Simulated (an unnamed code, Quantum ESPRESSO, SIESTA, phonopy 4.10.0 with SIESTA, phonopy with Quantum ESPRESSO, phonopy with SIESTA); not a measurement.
# NaMgI3 (Pm-3m): converging finite-displacement phonons, part 2 of 3

Aim: how the phonons of NaMgI3 (Pm-3m) from displaced cells move with one setting, and at what cost.

Quantum ESPRESSO 7.5; DFT LDA, scalar-relativistic, plane waves, JTH PAW pseudopotentials (first level; the others are named where they enter).

So far, highest optical zone-centre mode (no LO-TO term) (cm⁻¹): step 5 (from forces to phonons, Quantum ESPRESSO LDA (own cell)) 197.

The structure was built from a prototype and need not be the compound's stable phase.

### Step 7. Force constants by phonopy, energy shift 0.001 Ry

Level of this step: DFT LDA, numerical atomic orbitals (DZ), PseudoDojo norm-conserving pseudopotentials converted to PSML (phonopy 4.10.0 with SIESTA).

phonons.py reads:

```python
import numpy as np
import phonopy

ph = phonopy.load('phonopy_disp.yaml', produce_fc=False, is_nac=False)
f = np.load('forces.npy')
ph.forces = f - f.mean(axis=1, keepdims=True)
ph.produce_force_constants()
ph.symmetrize_force_constants()
ph.run_qpoints([[0, 0, 0]])
print('THz', np.round(ph.qpoints.frequencies[0], 3))
ph.set_irreps([0, 0, 0], degeneracy_tolerance=0.05)
ph.show_irreps()
```

Command:

```bash
$ python phonons.py
```

What it wrote:

```text
THz [-2.193 -2.193 -2.193 -0.319 -0.319 -0.319 -0.    -0.     0.     1.846
  1.846  1.846  8.692  8.692  8.692]

-------------------------------
  Irreducible representations
-------------------------------
q-point: [0. 0. 0.]
Point group: m-3m
Point group at q-point: m-3m

Original rotation matrices:

     1         2         3         4         5         6
 --------  --------  --------  --------  --------  --------
  1  0  0  -1  0  0   0 -1  0   0  1  0  -1  0  0   1  0  0
  0  1  0   0 -1  0   1  0  0  -1  0  0   0 -1  0   0  1  0
  0  0  1   0  0 -1   0  0  1   0  0 -1   0  0  1   0  0 -1

     7         8         9        10        11        12
 --------  --------  --------  --------  --------  --------
[...]
13        14        15        16        17        18
 --------  --------  --------  --------  --------  --------
[...]
37        38        39        40        41        42
[...]
43        44        45        46        47        48
[...]
Transformation matrix:

 1.000  0.000  0.000
 0.000  1.000  0.000
[...]
C2        sgd       C3        S6        C4        S4
[...]
C3        S6        C2        sgd       C3        S6
[...]
C4        S4        C3        S6        C4        S4
[...]
C3        S6        C2        sgd       C3        S6
 --------  --------  --------  --------  --------  --------
[...]
C2        sgd       C3        S6        C4        S4
 --------  --------  --------  --------  --------  --------
[...]
0  0 -1   0  0  1   0  0 -1   0  0  1   0  0 -1   0  0  1
  0 -1  0   0  1  0  -1  0  0   1  0  0   0  1  0   0 -1  0

Character table:

  1 (  -2.193): T1u
    ( 3,   0.0) ( 3, 180.0) ( 1,   0.0) ( 1, 180.0) ( 1, 180.0) ( 1,   0.0)
    ( 1,   0.0) ( 1, 180.0) ( 1, 180.0) ( 1,   0.0) ( 1, 180.0) ( 1,   0.0)
    ( 1, 180.0) ( 1,   0.0) ( 1, 180.0) ( 1,   0.0) ( 0,   0.0) ( 0,   0.0)
[...]
4 (  -0.319): T2u
[...]
7 (  -0.000): T1u
[...]
10 (   1.846): T1u
[...]
13 (   8.692): T1u
[...]
( 0,   0.0) ( 0,   0.0) ( 1, 180.0) ( 1,   0.0) ( 0,   0.0) ( 0,   0.0)
    ( 1, 180.0) ( 1,   0.0) ( 0,   0.0) ( 0,   0.0) ( 1,   0.0) ( 1, 180.0)
```

The highest optical mode goes from 197 cm⁻¹ in the first run to 290 cm⁻¹ in the same cell.

### Step 8. Side by side: Quantum ESPRESSO LDA JTH PAW 50 (own cell) and SIESTA LDA DZ, shift 0.001 Ry

Both runs label their modes, so like is set beside like.

Worked out from the results:

```yaml
root_mean_square_difference: 47.44 cm⁻¹
largest_difference: 93.36 cm⁻¹
```

Optical modes, paired by symmetry label. Frequencies side by side, by row:

| q (reciprocal lattice) | mode | Quantum ESPRESSO LDA JTH PAW 50 (own cell) (cm⁻¹) | SIESTA LDA DZ, shift 0.001 Ry (cm⁻¹) |
| --- | --- | --- | --- |
| 0 0 0 | 1 | -80.91 | -73.16 |
| 0 0 0 | 2 | -80.91 | -73.16 |
| 0 0 0 | 3 | -80.91 | -73.16 |
| 0 0 0 | 4 | -19.85 | -10.64 |
| 0 0 0 | 5 | -19.85 | -10.64 |
| 0 0 0 | 6 | -19.85 | -10.64 |
| 0 0 0 | 10 | 49.66 | 61.59 |
| 0 0 0 | 11 | 49.66 | 61.59 |
| 0 0 0 | 12 | 49.66 | 61.59 |
| 0 0 0 | 13 | 196.6 | 289.9 |
| 0 0 0 | 14 | 196.6 | 289.9 |
| 0 0 0 | 15 | 196.6 | 289.9 |

The largest difference on the solved modes is 93.4 cm⁻¹, 47 % of the first level's highest frequency, on a mode that goes from 197 to 290 cm⁻¹.

### Step 9. Forces on displaced atoms, energy shift 0.005 Ry

forces.py reads:

```python
import os
import numpy as np
from ase.io import read, write
from ase.units import Rydberg
from ase.calculators.siesta import Siesta
from ase.calculators.siesta.parameters import Species
from glob import glob

def calculator(label):
    return Siesta(label='siesta', directory=label, command='mpirun -n 4 siesta < PREFIX.fdf > PREFIX.out', xc='PW92', basis_set='DZ',
                  energy_shift=0.005 * Rydberg, mesh_cutoff=800 * Rydberg, spin='non-polarized', pseudo_path=os.path.abspath('pseudo'), symlink_pseudos=True,
                  species=[Species(symbol=e, basis_set='DZ', pseudopotential=e + '.psml') for e in ['Na', 'Mg', 'I']],
                  fdf_arguments={'kgrid.MonkhorstPack': ['4 0 0 0.0', '0 4 0 0.0', '0 0 4 0.0'], 'SCF.DM.Tolerance': 1e-6, 'MaxSCFIterations': 200, 'SCF.MustConverge': True,
                                 'ElectronicTemperature': '0.01 eV', 'SCF.Mixer.Weight': 0.2, 'SCF.Mixer.History': 8, 'Diag.ParallelOverK': True,
                                 'Grid.CellSampling': ['0.5 0.5 0.0', '0.5 0.0 0.5', '0.0 0.5 0.5']})

forces = []
for name in sorted(glob('POSCAR-*')):
    atoms = read(name, format='vasp')
    atoms.calc = calculator(name.replace('POSCAR', 'disp'))
    forces.append(atoms.get_forces())
    print(name, 'energy', round(atoms.get_potential_energy(), 6), 'eV  largest force', round(float(abs(forces[-1]).max()), 5), 'eV/A', flush=True)
np.save('forces.npy', np.array(forces))
```

POSCAR reads:

```
Na Mg I 
 1.0000000000000000
     5.6450726000000007    0.0000000000000000    0.0000000000000000
     0.0000000000000000    5.6450726000000007    0.0000000000000000
     0.0000000000000000    0.0000000000000000    5.6450726000000007
 Na  Mg  I  
   1   1   3
Direct
  0.0000000000000000  0.0000000000000000  0.0000000000000000
  0.4999999999999999  0.4999999999999999  0.4999999999999999
  0.4999999999999999  0.4999999999999999  0.0000000000000000
  0.4999999999999999  0.0000000000000000  0.4999999999999999
  0.0000000000000000  0.4999999999999999  0.4999999999999999
```

displace.py reads:

```python
import phonopy
from phonopy.interface.calculator import read_crystal_structure, write_supercells_with_displacements

cell, info = read_crystal_structure('POSCAR', interface_mode='vasp')
ph = phonopy.Phonopy(cell, supercell_matrix=[1, 1, 1], primitive_matrix='P')
ph.generate_displacements(distance=0.02)
write_supercells_with_displacements('vasp', ph.supercell, ph.supercells_with_displacements)
ph.save('phonopy_disp.yaml')
print(len(ph.supercells_with_displacements), 'displaced supercells of', len(ph.supercell), 'atoms')
```

Command:

```bash
$ python displace.py
$ python forces.py
```

What it wrote:

```text
POSCAR-001 energy -3917.166767 eV  largest force 0.01271 eV/A
POSCAR-002 energy -3917.165431 eV  largest force 0.12446 eV/A
POSCAR-003 energy -3917.165852 eV  largest force 0.11287 eV/A
```

The largest force components lie between 0.013 and 0.12 eV/Å.

### Step 10. Force constants by phonopy, energy shift 0.005 Ry

phonons.py is that of step 7.

Command:

```bash
$ python phonons.py
```

What it wrote:

```text
THz [-2.899 -2.899 -2.899 -0.702 -0.702 -0.702 -0.     0.     0.     2.02
  2.02   2.02   8.592  8.592  8.592]

-------------------------------
  Irreducible representations
-------------------------------
q-point: [0. 0. 0.]
Point group: m-3m
Point group at q-point: m-3m

Original rotation matrices:

     1         2         3         4         5         6
 --------  --------  --------  --------  --------  --------
  1  0  0  -1  0  0   0 -1  0   0  1  0  -1  0  0   1  0  0
  0  1  0   0 -1  0   1  0  0  -1  0  0   0 -1  0   0  1  0
  0  0  1   0  0 -1   0  0  1   0  0 -1   0  0  1   0  0 -1

     7         8         9        10        11        12
 --------  --------  --------  --------  --------  --------
[...]
13        14        15        16        17        18
 --------  --------  --------  --------  --------  --------
[...]
37        38        39        40        41        42
[...]
43        44        45        46        47        48
[...]
Transformation matrix:

 1.000  0.000  0.000
 0.000  1.000  0.000
[...]
C2        sgd       C3        S6        C4        S4
[...]
C3        S6        C2        sgd       C3        S6
[...]
C4        S4        C3        S6        C4        S4
[...]
C3        S6        C2        sgd       C3        S6
 --------  --------  --------  --------  --------  --------
[...]
C2        sgd       C3        S6        C4        S4
 --------  --------  --------  --------  --------  --------
[...]
0  0 -1   0  0  1   0  0 -1   0  0  1   0  0 -1   0  0  1
  0 -1  0   0  1  0  -1  0  0   1  0  0   0  1  0   0 -1  0

Character table:

  1 (  -2.899): T1u
    ( 3,   0.0) ( 3, 180.0) ( 1,   0.0) ( 1, 180.0) ( 1, 180.0) ( 1,   0.0)
    ( 1,   0.0) ( 1, 180.0) ( 1, 180.0) ( 1,   0.0) ( 1, 180.0) ( 1,   0.0)
    ( 1, 180.0) ( 1,   0.0) ( 1, 180.0) ( 1,   0.0) ( 0,   0.0) ( 0,   0.0)
[...]
4 (  -0.702): T2u
[...]
7 (   0.000): T1u
[...]
10 (   2.020): T1u
[...]
13 (   8.592): T1u
[...]
( 0,   0.0) ( 0,   0.0) ( 1, 180.0) ( 1,   0.0) ( 0,   0.0) ( 0,   0.0)
    ( 1, 180.0) ( 1,   0.0) ( 0,   0.0) ( 0,   0.0) ( 1,   0.0) ( 1, 180.0)
```

The highest optical mode goes from 197 cm⁻¹ in the first run to 287 cm⁻¹ in the same cell.

### Step 11. Side by side: Quantum ESPRESSO LDA JTH PAW 50 (own cell) and SIESTA LDA DZ, shift 0.005 Ry

Worked out from the results:

```yaml
root_mean_square_difference: 46.6 cm⁻¹
largest_difference: 90.05 cm⁻¹
```

Optical modes, paired by symmetry label. Frequencies side by side, by row:

| q (reciprocal lattice) | mode | Quantum ESPRESSO LDA JTH PAW 50 (own cell) (cm⁻¹) | SIESTA LDA DZ, shift 0.005 Ry (cm⁻¹) |
| --- | --- | --- | --- |
| 0 0 0 | 1 | -80.91 | -96.7 |
| 0 0 0 | 2 | -80.91 | -96.7 |
| 0 0 0 | 3 | -80.91 | -96.7 |
| 0 0 0 | 4 | -19.85 | -23.41 |
| 0 0 0 | 5 | -19.85 | -23.41 |
| 0 0 0 | 6 | -19.85 | -23.41 |
| 0 0 0 | 10 | 49.66 | 67.39 |
| 0 0 0 | 11 | 49.66 | 67.39 |
| 0 0 0 | 12 | 49.66 | 67.39 |
| 0 0 0 | 13 | 196.6 | 286.6 |
| 0 0 0 | 14 | 196.6 | 286.6 |
| 0 0 0 | 15 | 196.6 | 286.6 |

The largest difference on the solved modes is 90.0 cm⁻¹, 46 % of the first level's highest frequency, on a mode that goes from 197 to 287 cm⁻¹.

### Step 12. Forces on displaced atoms, energy shift 0.01 Ry

Changes to forces.py since step 9:

```diff
@@ -10,3 +10,3 @@
     return Siesta(label='siesta', directory=label, command='mpirun -n 4 siesta < PREFIX.fdf > PREFIX.out', xc='PW92', basis_set='DZ',
-                  energy_shift=0.005 * Rydberg, mesh_cutoff=800 * Rydberg, spin='non-polarized', pseudo_path=os.path.abspath('pseudo'), symlink_pseudos=True,
+                  energy_shift=0.01 * Rydberg, mesh_cutoff=800 * Rydberg, spin='non-polarized', pseudo_path=os.path.abspath('pseudo'), symlink_pseudos=True,
                   species=[Species(symbol=e, basis_set='DZ', pseudopotential=e + '.psml') for e in ['Na', 'Mg', 'I']],
```

POSCAR is that of step 9.

displace.py is that of step 9.

Command:

```bash
$ python displace.py
$ python forces.py
```

What it wrote:

```text
POSCAR-001 energy -3914.400873 eV  largest force 0.01418 eV/A
POSCAR-002 energy -3914.399613 eV  largest force 0.11197 eV/A
POSCAR-003 energy -3914.400041 eV  largest force 0.09803 eV/A
```

The largest force components lie between 0.014 and 0.11 eV/Å.

### Step 13. From forces to phonons, energy shift 0.01 Ry

phonons.py is that of step 10.

Command:

```bash
$ python phonons.py
```

What it wrote:

```text
THz [-3.028 -3.028 -3.028 -0.641 -0.641 -0.641 -0.    -0.     0.     2.151
  2.151  2.151  8.178  8.178  8.178]

-------------------------------
  Irreducible representations
-------------------------------
q-point: [0. 0. 0.]
Point group: m-3m
Point group at q-point: m-3m

Original rotation matrices:

     1         2         3         4         5         6
 --------  --------  --------  --------  --------  --------
  1  0  0  -1  0  0   0 -1  0   0  1  0  -1  0  0   1  0  0
  0  1  0   0 -1  0   1  0  0  -1  0  0   0 -1  0   0  1  0
  0  0  1   0  0 -1   0  0  1   0  0 -1   0  0  1   0  0 -1

     7         8         9        10        11        12
 --------  --------  --------  --------  --------  --------
[...]
13        14        15        16        17        18
 --------  --------  --------  --------  --------  --------
[...]
37        38        39        40        41        42
[...]
43        44        45        46        47        48
[...]
Transformation matrix:

 1.000  0.000  0.000
 0.000  1.000  0.000
[...]
C2        sgd       C3        S6        C4        S4
[...]
C3        S6        C2        sgd       C3        S6
[...]
C4        S4        C3        S6        C4        S4
[...]
C3        S6        C2        sgd       C3        S6
 --------  --------  --------  --------  --------  --------
[...]
C2        sgd       C3        S6        C4        S4
 --------  --------  --------  --------  --------  --------
[...]
0  0 -1   0  0  1   0  0 -1   0  0  1   0  0 -1   0  0  1
  0 -1  0   0  1  0  -1  0  0   1  0  0   0  1  0   0 -1  0

Character table:

  1 (  -3.028): T1u
    ( 3,   0.0) ( 3, 180.0) ( 1,   0.0) ( 1, 180.0) ( 1, 180.0) ( 1,   0.0)
    ( 1,   0.0) ( 1, 180.0) ( 1, 180.0) ( 1,   0.0) ( 1, 180.0) ( 1,   0.0)
    ( 1, 180.0) ( 1,   0.0) ( 1, 180.0) ( 1,   0.0) ( 0,   0.0) ( 0,   0.0)
[...]
4 (  -0.641): T2u
[...]
7 (  -0.000): T1u
[...]
10 (   2.151): T1u
[...]
13 (   8.178): T1u
[...]
( 0,   0.0) ( 0,   0.0) ( 1, 180.0) ( 1,   0.0) ( 0,   0.0) ( 0,   0.0)
    ( 1, 180.0) ( 1,   0.0) ( 0,   0.0) ( 0,   0.0) ( 1,   0.0) ( 1, 180.0)
```

The highest optical mode goes from 197 cm⁻¹ in the first run to 273 cm⁻¹ in the same cell.

### Step 14. The two compared: Quantum ESPRESSO LDA JTH PAW 50 (own cell) and SIESTA LDA DZ, shift 0.01 Ry

Numbers from this step:

```
root-mean-square difference : 40.95 cm⁻¹
largest difference          : 76.23 cm⁻¹
```

Optical modes, paired by symmetry label. Frequencies side by side, by row:

| q (reciprocal lattice) | mode | Quantum ESPRESSO LDA JTH PAW 50 (own cell) (cm⁻¹) | SIESTA LDA DZ, shift 0.01 Ry (cm⁻¹) |
| --- | --- | --- | --- |
| 0 0 0 | 1 | -80.91 | -101 |
| 0 0 0 | 2 | -80.91 | -101 |
| 0 0 0 | 3 | -80.91 | -101 |
| 0 0 0 | 4 | -19.85 | -21.39 |
| 0 0 0 | 5 | -19.85 | -21.39 |
| 0 0 0 | 6 | -19.85 | -21.39 |
| 0 0 0 | 10 | 49.66 | 71.76 |
| 0 0 0 | 11 | 49.66 | 71.76 |
| 0 0 0 | 12 | 49.66 | 71.76 |
| 0 0 0 | 13 | 196.6 | 272.8 |
| 0 0 0 | 14 | 196.6 | 272.8 |
| 0 0 0 | 15 | 196.6 | 272.8 |

The largest difference on the solved modes is 76.2 cm⁻¹, 39 % of the first level's highest frequency, on a mode that goes from 197 to 273 cm⁻¹.

### Step 15. Displaced cells, energy shift 0.02 Ry

Changes to forces.py since step 12:

```diff
@@ -10,3 +10,3 @@
     return Siesta(label='siesta', directory=label, command='mpirun -n 4 siesta < PREFIX.fdf > PREFIX.out', xc='PW92', basis_set='DZ',
-                  energy_shift=0.01 * Rydberg, mesh_cutoff=800 * Rydberg, spin='non-polarized', pseudo_path=os.path.abspath('pseudo'), symlink_pseudos=True,
+                  energy_shift=0.02 * Rydberg, mesh_cutoff=800 * Rydberg, spin='non-polarized', pseudo_path=os.path.abspath('pseudo'), symlink_pseudos=True,
                   species=[Species(symbol=e, basis_set='DZ', pseudopotential=e + '.psml') for e in ['Na', 'Mg', 'I']],
```

POSCAR is that of step 12.

displace.py is that of step 12.

Command:

```bash
$ python displace.py
$ python forces.py
```

What it wrote:

```text
POSCAR-001 energy -3908.677945 eV  largest force 0.01819 eV/A
POSCAR-002 energy -3908.676794 eV  largest force 0.09697 eV/A
POSCAR-003 energy -3908.677119 eV  largest force 0.08686 eV/A
```

The largest force components lie between 0.018 and 0.097 eV/Å.

### Step 16. Force constants by phonopy, energy shift 0.02 Ry

phonons.py is that of step 13.

Command:

```bash
$ python phonons.py
```

What it wrote:

```text
THz [-3.337 -3.337 -3.337 -0.    -0.     0.     0.375  0.375  0.375  2.532
  2.532  2.532  7.515  7.515  7.515]

-------------------------------
  Irreducible representations
-------------------------------
q-point: [0. 0. 0.]
Point group: m-3m
Point group at q-point: m-3m

Original rotation matrices:

     1         2         3         4         5         6
 --------  --------  --------  --------  --------  --------
  1  0  0  -1  0  0   0 -1  0   0  1  0  -1  0  0   1  0  0
  0  1  0   0 -1  0   1  0  0  -1  0  0   0 -1  0   0  1  0
  0  0  1   0  0 -1   0  0  1   0  0 -1   0  0  1   0  0 -1

     7         8         9        10        11        12
 --------  --------  --------  --------  --------  --------
[...]
13        14        15        16        17        18
 --------  --------  --------  --------  --------  --------
[...]
37        38        39        40        41        42
[...]
43        44        45        46        47        48
[...]
Transformation matrix:

 1.000  0.000  0.000
 0.000  1.000  0.000
[...]
C2        sgd       C3        S6        C4        S4
[...]
C3        S6        C2        sgd       C3        S6
[...]
C4        S4        C3        S6        C4        S4
[...]
C3        S6        C2        sgd       C3        S6
 --------  --------  --------  --------  --------  --------
[...]
C2        sgd       C3        S6        C4        S4
 --------  --------  --------  --------  --------  --------
[...]
0  0 -1   0  0  1   0  0 -1   0  0  1   0  0 -1   0  0  1
  0 -1  0   0  1  0  -1  0  0   1  0  0   0  1  0   0 -1  0

Character table:

  1 (  -3.337): T1u
    ( 3,   0.0) ( 3, 180.0) ( 1,   0.0) ( 1, 180.0) ( 1, 180.0) ( 1,   0.0)
    ( 1,   0.0) ( 1, 180.0) ( 1, 180.0) ( 1,   0.0) ( 1, 180.0) ( 1,   0.0)
    ( 1, 180.0) ( 1,   0.0) ( 1, 180.0) ( 1,   0.0) ( 0,   0.0) ( 0,   0.0)
[...]
4 (  -0.000): T1u
[...]
7 (   0.375): T2u
[...]
10 (   2.532): T1u
[...]
13 (   7.515): T1u
[...]
( 0,   0.0) ( 0,   0.0) ( 1, 180.0) ( 1,   0.0) ( 0,   0.0) ( 0,   0.0)
    ( 1, 180.0) ( 1,   0.0) ( 0,   0.0) ( 0,   0.0) ( 1,   0.0) ( 1, 180.0)
```

The highest optical mode goes from 197 cm⁻¹ in the first run to 251 cm⁻¹ in the same cell.

### Step 17. The two compared: Quantum ESPRESSO LDA JTH PAW 50 (own cell) and SIESTA LDA DZ, shift 0.02 Ry

Worked out from the results:

```yaml
root_mean_square_difference: 39.08 cm⁻¹
largest_difference: 54.1 cm⁻¹
```

Optical modes, paired by symmetry label. Frequencies side by side, by row:

| q (reciprocal lattice) | mode | Quantum ESPRESSO LDA JTH PAW 50 (own cell) (cm⁻¹) | SIESTA LDA DZ, shift 0.02 Ry (cm⁻¹) |
| --- | --- | --- | --- |
| 0 0 0 | 1 | -80.91 | -111.3 |
| 0 0 0 | 2 | -80.91 | -111.3 |
| 0 0 0 | 3 | -80.91 | -111.3 |
| 0 0 0 | 4 | -19.85 | 12.51 |
| 0 0 0 | 5 | -19.85 | 12.51 |
| 0 0 0 | 6 | -19.85 | 12.51 |
| 0 0 0 | 10 | 49.66 | 84.47 |
| 0 0 0 | 11 | 49.66 | 84.47 |
| 0 0 0 | 12 | 49.66 | 84.47 |
| 0 0 0 | 13 | 196.6 | 250.7 |
| 0 0 0 | 14 | 196.6 | 250.7 |
| 0 0 0 | 15 | 196.6 | 250.7 |

The largest difference on the solved modes is 54.1 cm⁻¹, 28 % of the first level's highest frequency, on a mode that goes from 197 to 251 cm⁻¹.

(Part 2 of 3 ends here.)

[Host names and launcher messages were left out of these logs when they were recorded.]

[Logs are printed without paths, hosts, clocks, repeated set-up lines and the standing remarks that a program may print on its own settings, such as how far it seeks lower states.]

[Hosts, paths, dates, database ids (printed as entryN), source tags and the programs' standing remarks are cut or masked in the printed files.]
